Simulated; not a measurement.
## Electron scattering at the Σ3 (111) boundary in fcc Rh with vacancy (substitutional)

Wanted: what the Σ3 (111) boundary in fcc Rh with vacancy (substitutional) costs an interconnect.

Method: plane-wave DFT, PBE, PAW files; relaxation of a bicrystal slab with its lowest layers held; PAW set soft_1, in the first sound run; inputs show where later runs differ.

**1. Starting point**

The cell holds 17 atoms: 17 Rh. Its edges and angles: a = 5.378 Å, b = 2.689 Å, c = 28.566 Å, α = 90.0°, β = 90.0°, γ = 120.0°. It derives from Rh. built on the (1 1 1) plane; 2 overlapping atoms removed and the grains opened by 0 Å. Vacuum lies along c.

**2. Relaxing the bicrystal**

The boundary is built by mirroring the lower grain in the boundary plane and removing any atoms that overlap; then the vacancy is put in at the boundary. A thin bicrystal slab is relaxed first, with the lowest layers held and the upper grain free to shift and open.

Input file input.yaml:

```yaml
crystal:
  lattice:
    - [5.378395599, 0.0, 0.0]
    - [-1.3445988998, 2.3289136102, 0.0]
    - [0.0, 0.0, 28.5657664704]
  atoms:
    - { symbol: Rh, position: [0.5, 1.0, 0.1750346872] }
    - { symbol: Rh, position: [1.0, 1.0, 0.1750346872] }
    - { symbol: Rh, position: [0.6666666666, 0.6666666666, 0.2519001483] }
    - { symbol: Rh, position: [0.1666666666, 0.6666666666, 0.2519001483] }
    - { symbol: Rh, position: [0.8333333333, 0.3333333333, 0.3287656093] }
    - { symbol: Rh, position: [0.3333333333, 0.3333333333, 0.3287656093] }
    - { symbol: Rh, position: [0.5, 0.0, 0.4056310703] }
    - { symbol: Rh, position: [0.8333333333, 0.3333333333, 0.4824965313] }
    - { symbol: Rh, position: [0.3333333333, 0.3333333333, 0.4824965313] }
    - { symbol: Rh, position: [0.6666666666, 0.6666666666, 0.5593619923] }
    - { symbol: Rh, position: [0.1666666666, 0.6666666666, 0.5593619923] }
    - { symbol: Rh, position: [0.5, 1.0, 0.6362274533] }
    - { symbol: Rh, position: [1.0, 1.0, 0.6362274533] }
    - { symbol: Rh, position: [0.3333333333, 0.3333333333, 0.7130929143] }
    - { symbol: Rh, position: [0.8333333333, 0.3333333333, 0.7130929143] }
    - { symbol: Rh, position: [0.1666666666, 0.6666666666, 0.7899583753] }
    - { symbol: Rh, position: [0.6666666666, 0.6666666666, 0.7899583753] }
kpoints:
  mp_grid: { grid: [10, 10, 1] }
hamiltonian:
  xc: pbe
  pseudopotentials: { kind: paw, paw: { folder: soft_1 } }
scf:
  occupations: { method: fermi_dirac, width: 0.1 }
relax:
  f_tol: 0.03
  max_steps: 80
  constraints: [{ sites: [0, 1, 2, 3] }]
```

Launch:

```sh
$ dft run input.yaml --threads 4 --pin off --max-ram 15360MiB --backend cpu --events-out ev --progress --plain --runs-dir out
```

Numbers of over 12 decimals in the logs are rounded to 6 here.

The log of the run:

```text
Engine: dft, aarch64-unknown-linux-gnu
Pseudopotentials: kind: paw
Pseudopotential: Rh, paw, valence charge 17, recommended cutoff 420 eV (normal), soft_1/Rh.paw
Functional definition: PBE
  parameter kappa = 0.804
  parameter beta = 0.066725
  exchange = pbe_x(kappa = kappa, mu = beta*pi^2/3)
  correlation = pbe_c(beta = beta)
Crystal: 17 atoms, lattice volume = 357.810 Å³
Basis set: ecut = 420 eV, 6981 PW (Γ), exchange–correlation on 72×36×384 points (8 copies of the dense FFT grid, shifted against one another)
Bands: 174, of which v1, the nominal top of the filled ones, is band 145 counted from 1 (144 counted from 0)
Symmetry: 2 space group operations
Space group: Pm (ITA 6), of the structure as read, at distance tolerance 7.1e-5 Å
k-points: 36 of 100 (time reversal used)
Non-local potential: Rh, projectors of the file, l = 0: 3, l = 1: 2, l = 2: 2, l = 3: 1
PAW form: soft (Blöchl's): semilocal exchange-correlation on the pseudo side does not see the compensation charge
PAW one-centre angular grid: Rh, 590 points (default); XC on 64 Gauss nodes
Initial density: superposition of atomic densities (neutral atoms: chi_scale 0, normalization atom)
Initial wavefunctions: pseudopotential atomic-orbital guess
Functional: x = pbe(κ = 0.804, μ = 0.219515), c = pbe(β = 0.066725)
SCF iter   1: F=—  HF=-108852.770285 eV  |F-HF|=—  |Δ(HF+E_count)|=         —  Δρ=8.51e-2  dr2=3.02e1  ethr=3.10e-3  ⟨swp⟩=6.0  Hψ=21562  notcnv=0  defer=79
preconditioner: auto → LDOS  [metal: Δε(μ)=0.010 eV  Ē_g=5.808 eV  σ=0.100 eV  W_gap=0.03  n_scr=86 (ndim 8)  ℏωp=24.3 eV  f_vac=0.282  D(μ)=23.08/eV (n_scr^D=248)  β→1.0]
SCF iter   2: F=—  HF=-108856.419317 eV  |F-HF|=—  |Δ(HF+E_count)|=    3.65e0  Δρ=1.02e-1  dr2=3.72e1  ethr=3.10e-3  ⟨swp⟩=3.0  Hψ=16885  notcnv=0  defer=191
SCF iter   3: F=—  HF=-108845.527906 eV  |F-HF|=—  |Δ(HF+E_count)|=    1.09e1  Δρ=1.53e-2  dr2=8.05e-1  ethr=3.10e-3  ⟨swp⟩=2.3  Hψ=13334  notcnv=0  defer=262
SCF iter   4: F=—  HF=-108845.353576 eV  |F-HF|=—  |Δ(HF+E_count)|=   1.74e-1  Δρ=3.92e-3  dr2=1.47e-1  ethr=2.78e-4  ⟨swp⟩=3.4  Hψ=15410  notcnv=0  defer=240
SCF iter   5: F=—  HF=-108845.329946 eV  |F-HF|=—  |Δ(HF+E_count)|=   2.36e-2  Δρ=1.26e-3  dr2=1.45e-2  ethr=5.08e-5  ⟨swp⟩=2.0  Hψ=9065  notcnv=0  defer=240
SCF iter   6: F=—  HF=-108845.330640 eV  |F-HF|=—  |Δ(HF+E_count)|=   6.93e-4  Δρ=4.05e-4  dr2=2.70e-3  ethr=5.03e-6  ⟨swp⟩=2.0  Hψ=9222  notcnv=0  defer=240
SCF iter   7: F=—  HF=-108845.330680 eV  |F-HF|=—  |Δ(HF+E_count)|=   4.05e-5  Δρ=2.23e-4  dr2=3.44e-4  ethr=9.33e-7  ⟨swp⟩=2.0  Hψ=8470  notcnv=0  defer=240
SCF iter   8: F=—  HF=-108845.330643 eV  |F-HF|=—  |Δ(HF+E_count)|=   3.75e-5  Δρ=6.58e-5  dr2=2.99e-5  ethr=1.19e-7  ⟨swp⟩=2.2  Hψ=9053  notcnv=0  defer=240
SCF iter   9: F=-108845.330642 eV  HF=-108845.330645 eV  |F-HF|=3.48e-6  |Δ(HF+E_count)|=   2.71e-6  Δρ=2.52e-5  dr2=5.44e-6  ethr=7.79e-9  ⟨swp⟩=4.1  Hψ=19688  notcnv=0
SCF 1 converged in 9 iterations: F = -108845.330642 eV  dr2 = 5.44e-6
  greatest PAW one-centre occupation: 1.000 electrons in one spin orbital (limit 2), on the Rh atom at site 11 (counted from 0), in its partial waves of l = 0
relax step   1: F+E_penalty+E_count = -108845.33064198 eV  Δ(F+E_penalty+E_count) = +0.000e0 eV  max|allowed force component| = 6.094e-1 eV/Å  Δτ_max = 0.0000 Å  (9 SCF iters, dr2 threshold 2.25e-5 eV, accepted)
Initial density: handed on by an earlier stage of this run
Initial wavefunctions: those handed on with the density
iter 1 solved again at ethr=9.54e-4 eV; its pass at ethr=3.10e-3 eV (dr2=2.76e0 eV) is discarded
SCF iter   1: F=—  HF=-108845.494635 eV  |F-HF|=—  |Δ(HF+E_count)|=         —  Δρ=1.31e-2  dr2=2.75e0  ethr=9.54e-4  ⟨swp⟩=1.0  Hψ=22319  notcnv=0  defer=196
preconditioner: auto → LDOS  [metal: Δε(μ)=0.006 eV  Ē_g=5.642 eV  σ=0.100 eV  W_gap=0.01  n_scr=86 (ndim 8)  ℏωp=24.3 eV  f_vac=0.283  D(μ)=26.44/eV (n_scr^D=310)  β→1.0]
SCF iter   2: F=—  HF=-108845.455051 eV  |F-HF|=—  |Δ(HF+E_count)|=   3.96e-2  Δρ=4.87e-3  dr2=2.65e-1  ethr=9.53e-4  ⟨swp⟩=2.0  Hψ=6448  notcnv=0  defer=196
SCF iter   3: F=—  HF=-108845.438182 eV  |F-HF|=—  |Δ(HF+E_count)|=   1.69e-2  Δρ=3.41e-3  dr2=8.97e-2  ethr=9.19e-5  ⟨swp⟩=2.3  Hψ=11020  notcnv=0  defer=196
SCF iter   4: F=—  HF=-108845.425134 eV  |F-HF|=—  |Δ(HF+E_count)|=   1.30e-2  Δρ=8.36e-4  dr2=4.48e-3  ethr=3.10e-5  ⟨swp⟩=2.0  Hψ=9024  notcnv=0  defer=196
SCF iter   5: F=—  HF=-108845.425647 eV  |F-HF|=—  |Δ(HF+E_count)|=   5.13e-4  Δρ=1.79e-4  dr2=2.94e-4  ethr=1.55e-6  ⟨swp⟩=2.6  Hψ=12117  notcnv=0  defer=205
SCF iter   6: F=—  HF=-108845.425653 eV  |F-HF|=—  |Δ(HF+E_count)|=   6.80e-6  Δρ=6.13e-5  dr2=4.99e-5  ethr=1.02e-7  ⟨swp⟩=2.1  Hψ=9580  notcnv=0  defer=205
SCF iter   7: F=-108845.425647 eV  HF=-108845.425653 eV  |F-HF|=5.97e-6  |Δ(HF+E_count)|=   5.65e-7  Δρ=2.62e-5  dr2=6.71e-6  ethr=8.03e-9  ⟨swp⟩=4.9  Hψ=19230  notcnv=0
SCF 2 converged in 7 iterations: F = -108845.425647 eV  dr2 = 6.71e-6
  greatest PAW one-centre occupation: 1.000 electrons in one spin orbital (limit 2), on the Rh atom at site 5 (counted from 0), in its partial waves of l = 0
relax step   2: F+E_penalty+E_count = -108845.42564695 eV  Δ(F+E_penalty+E_count) = -9.500e-2 eV  max|allowed force component| = 2.313e-1 eV/Å  Δτ_max = 0.1931 Å  (7 SCF iters, dr2 threshold 2.32e-5 eV, accepted)
iter 1 solved again at ethr=9.92e-4 eV; its pass at ethr=3.10e-3 eV (dr2=2.87e0 eV) is discarded
SCF iter   1: F=—  HF=-108845.491217 eV  |F-HF|=—  |Δ(HF+E_count)|=         —  Δρ=1.02e-2  dr2=2.70e0  ethr=9.92e-4  ⟨swp⟩=1.1  Hψ=21329  notcnv=0  defer=198
preconditioner: auto → LDOS  [metal: Δε(μ)=0.005 eV  Ē_g=5.672 eV  σ=0.100 eV  W_gap=0.01  n_scr=86 (ndim 8)  ℏωp=24.3 eV  f_vac=0.287  D(μ)=26.43/eV (n_scr^D=310)  β→1.0]
SCF iter   2: F=—  HF=-108845.466733 eV  |F-HF|=—  |Δ(HF+E_count)|=   2.45e-2  Δρ=3.55e-3  dr2=1.02e-1  ethr=9.34e-4  ⟨swp⟩=2.0  Hψ=6720  notcnv=0  defer=198
SCF iter   3: F=—  HF=-108845.453732 eV  |F-HF|=—  |Δ(HF+E_count)|=   1.30e-2  Δρ=2.74e-3  dr2=4.80e-2  ethr=3.53e-5  ⟨swp⟩=2.9  Hψ=13470  notcnv=0  defer=198
SCF iter   4: F=—  HF=-108845.445349 eV  |F-HF|=—  |Δ(HF+E_count)|=   8.38e-3  Δρ=4.66e-4  dr2=1.67e-3  ethr=1.66e-5  ⟨swp⟩=2.1  Hψ=10304  notcnv=0  defer=198
SCF iter   5: F=—  HF=-108845.446080 eV  |F-HF|=—  |Δ(HF+E_count)|=   7.31e-4  Δρ=1.66e-4  dr2=4.13e-4  ethr=5.79e-7  ⟨swp⟩=3.0  Hψ=11666  notcnv=0  defer=203
SCF iter   6: F=—  HF=-108845.446077 eV  |F-HF|=—  |Δ(HF+E_count)|=   3.00e-6  Δρ=7.70e-5  dr2=7.36e-5  ethr=1.43e-7  ⟨swp⟩=1.3  Hψ=6556  notcnv=0  defer=203
SCF iter   7: F=-108845.446076 eV  HF=-108845.446078 eV  |F-HF|=2.04e-6  |Δ(HF+E_count)|=   1.42e-6  Δρ=1.88e-5  dr2=2.48e-6  ethr=1.16e-9  ⟨swp⟩=4.3  Hψ=25273  notcnv=0
SCF 3 converged in 7 iterations: F = -108845.446076 eV  dr2 = 2.48e-6
relax step   3: F+E_penalty+E_count = -108845.44607631 eV  Δ(F+E_penalty+E_count) = -2.043e-2 eV  max|allowed force component| = 5.710e-2 eV/Å  Δτ_max = 0.0946 Å  (7 SCF iters, dr2 threshold 3.34e-6 eV, accepted)
SCF iter   1: F=—  HF=-108845.446365 eV  |F-HF|=—  |Δ(HF+E_count)|=         —  Δρ=1.12e-3  dr2=1.51e-2  ethr=1.49e-4  ⟨swp⟩=2.5  Hψ=10632  notcnv=0  defer=206
preconditioner: auto → LDOS  [metal: Δε(μ)=0.003 eV  Ē_g=5.669 eV  σ=0.100 eV  W_gap=0.01  n_scr=86 (ndim 8)  ℏωp=24.3 eV  f_vac=0.287  D(μ)=26.31/eV (n_scr^D=310)  β→1.0]
SCF iter   2: F=—  HF=-108845.446082 eV  |F-HF|=—  |Δ(HF+E_count)|=   2.83e-4  Δρ=4.38e-4  dr2=1.35e-3  ethr=5.22e-6  ⟨swp⟩=2.1  Hψ=8842  notcnv=0  defer=206
SCF iter   3: F=—  HF=-108845.445945 eV  |F-HF|=—  |Δ(HF+E_count)|=   1.36e-4  Δρ=3.20e-4  dr2=5.71e-4  ethr=4.67e-7  ⟨swp⟩=2.9  Hψ=12315  notcnv=0  defer=206
SCF iter   4: F=—  HF=-108845.445843 eV  |F-HF|=—  |Δ(HF+E_count)|=   1.02e-4  Δρ=1.18e-4  dr2=8.32e-5  ethr=1.98e-7  ⟨swp⟩=2.0  Hψ=8653  notcnv=0  defer=206
SCF iter   5: F=—  HF=-108845.446904 eV  |F-HF|=—  |Δ(HF+E_count)|=   1.06e-3  Δρ=2.97e-5  dr2=8.40e-6  ethr=2.88e-8  ⟨swp⟩=2.1  Hψ=9322  notcnv=0  defer=206
SCF iter   6: F=—  HF=-108845.446903 eV  |F-HF|=—  |Δ(HF+E_count)|=   9.53e-7  Δρ=7.85e-6  dr2=4.97e-7  ethr=2.91e-9  ⟨swp⟩=2.1  Hψ=9627  notcnv=0  defer=206
SCF iter   7: F=-108845.446903 eV  HF=-108845.446903 eV  |F-HF|=3.12e-8  |Δ(HF+E_count)|=   8.06e-8  Δρ=2.25e-6  dr2=4.52e-8  ethr=3.46e-11  ⟨swp⟩=5.0  Hψ=23343  notcnv=0
SCF 4 converged in 7 iterations: F = -108845.446903 eV  dr2 = 4.52e-8
relax step   4: F+E_penalty+E_count = -108845.44690277 eV  Δ(F+E_penalty+E_count) = -8.265e-4 eV  max|allowed force component| = 2.403e-2 eV/Å  Δτ_max = 0.0134 Å  (7 SCF iters, accepted)
SCF converged after 7 iterations
Free energy (F): -108845.446903 eV
Harris-Foulkes:  -108845.446903 eV  (|F-HF|=3.12e-8)
Internal energy: -108844.572680 eV  (E = F + TS)
E sigma→0 (E₀):  -108845.009792 eV
Entropy (-TS):   -0.874223 eV (-51.425 meV/atom)
Fermi energy:    12.829499 eV
--- Per-component energies (eV) ---
  E_band       = -4145.394633
  E_kinetic    = 9120.836386
  E_local      = -292166.071096  (includes V_loc(G=0)·N_el)
  E_nonlocal   = 5076.713771
  E_hartree    = 141515.183091
  E_xc         = -3421.552851
  E_vxc        = -4292.469100  (∫ρ·V_xc dr)
  E_paw        = -61258.292711  (= ΣΔE_a)
  E_vpaw       = -4914.708245  (= ΣTr[D̂ρ^β])
  E_aug_tail   = 0.001204  (compensation charges beyond the density's cutoff)
  E_ewald      = 92288.609524
  E_smearing   = -0.874223  (= −TS)
  E_closure    = 0.000000  (closes the sum)
  Σ components = -108845.446903   (vs F -108845.446903, Δ=0.00e0)
--- Forces (eV/Å), atoms counted from 1 ---
  atom   1  Rh     0.09695783     0.05597863     0.18300741
  atom   2  Rh    -0.07058441    -0.04075193     0.15595278
  atom   3  Rh     0.07543302     0.04355127    -0.04806924
  atom   4  Rh    -0.10135188    -0.05851553    -0.30089682
  atom   5  Rh     0.00737018     0.00425518     0.00903207
  atom   6  Rh    -0.00467037    -0.00269644    -0.00831991
  atom   7  Rh     0.00573360     0.00331029     0.00949813
  atom   8  Rh     0.01014599     0.00585779    -0.02402655
  atom   9  Rh    -0.01786422    -0.01031391     0.01323967
  atom  10  Rh    -0.00383112    -0.00221190     0.00062822
  atom  11  Rh     0.00333165     0.00192353    -0.00099303
  atom  12  Rh    -0.00025161    -0.00014527     0.00200578
  atom  13  Rh     0.00025781     0.00014884     0.00444341
  atom  14  Rh     0.00062089     0.00035847     0.00168309
  atom  15  Rh    -0.00070227    -0.00040546     0.00383949
  atom  16  Rh     0.00046705     0.00026965    -0.00058671
  atom  17  Rh    -0.00107693    -0.00062177    -0.00051369
  max |Σ_I F_I| component: 7.59e-5 eV/Å
--- Relaxed structure (4 steps of the walk, 4 accepted, 0 SCFs on fresh bases) ---
  F+E_penalty+E_count = -108845.44690277 eV   max|allowed force component| = 2.403e-2 eV/Å
  atoms:
    - { symbol: Rh, position: [0.5, 1.000000, 0.175035] }
    - { symbol: Rh, position: [1.0, 1.000000, 0.175035] }
    - { symbol: Rh, position: [0.6666666666, 0.6666666666, 0.2519001483] }
    - { symbol: Rh, position: [0.166667, 0.666667, 0.2519001483] }
    - { symbol: Rh, position: [0.834045, 0.334045, 0.329890] }
    - { symbol: Rh, position: [0.330333, 0.330333, 0.328672] }
    - { symbol: Rh, position: [0.494719, -0.0052812, 0.402497] }
    - { symbol: Rh, position: [0.835259, 0.335259, 0.474213] }
    - { symbol: Rh, position: [0.326780, 0.326780, 0.475811] }
    - { symbol: Rh, position: [0.666906, 0.666906, 0.552540] }
    - { symbol: Rh, position: [0.164960, 0.664960, 0.553606] }
    - { symbol: Rh, position: [0.500636, 1.000636, 0.630607] }
    - { symbol: Rh, position: [0.998948, 0.998948, 0.630977] }
    - { symbol: Rh, position: [0.332716, 0.332716, 0.708209] }
    - { symbol: Rh, position: [0.832416, 0.332416, 0.708096] }
    - { symbol: Rh, position: [0.165761, 0.665761, 0.784546] }
    - { symbol: Rh, position: [0.666698, 0.666698, 0.784484] }
```

Wall time 4.4 min (4 threads of Arm Neoverse V1, shared host); peak memory 2.3 GiB.

Step by step:

```tsv
step	energy less that of the first step (eV)	largest force component (eV/Å)
1	0.0000	0.6094
2	-0.0950	0.2313
3	-0.1154	0.0571
4	-0.1163	0.0240
```

The run keeps the 2 symmetry operations that it works with, so distortions that break them were not tested.

The atoms that moved most (Å):

```tsv
atom	dx	dy	dz	length
Rh8	0.008	0.004	-0.237	0.237
Rh10	0.001	0.001	-0.195	0.195
Rh9	-0.026	-0.015	-0.191	0.193
Rh11	-0.007	-0.004	-0.164	0.165
Rh12	0.003	0.001	-0.161	0.161
Rh17	0.000	0.000	-0.156	0.156
Rh16	-0.004	-0.002	-0.155	0.155
Rh13	-0.004	-0.002	-0.150	0.150
```

This step gave:

* free energy: -108845.4469 eV
* energy at zero smearing: -108845.0098 eV
* Fermi energy: 12.83 eV

The largest force component on a free atom ends at 0.024 eV/Å, under the tolerance of 0.03, after 4 steps.

(Part 1 of 2 ends here.)

[Logs are printed without paths, hosts, clocks, repeated set-up lines and the standing remarks that a program may print on its own settings, such as how far it seeks lower states.]

[Hosts, paths, dates, database ids (printed as entryN), source tags and the programs' standing remarks are cut or masked in the printed files.]
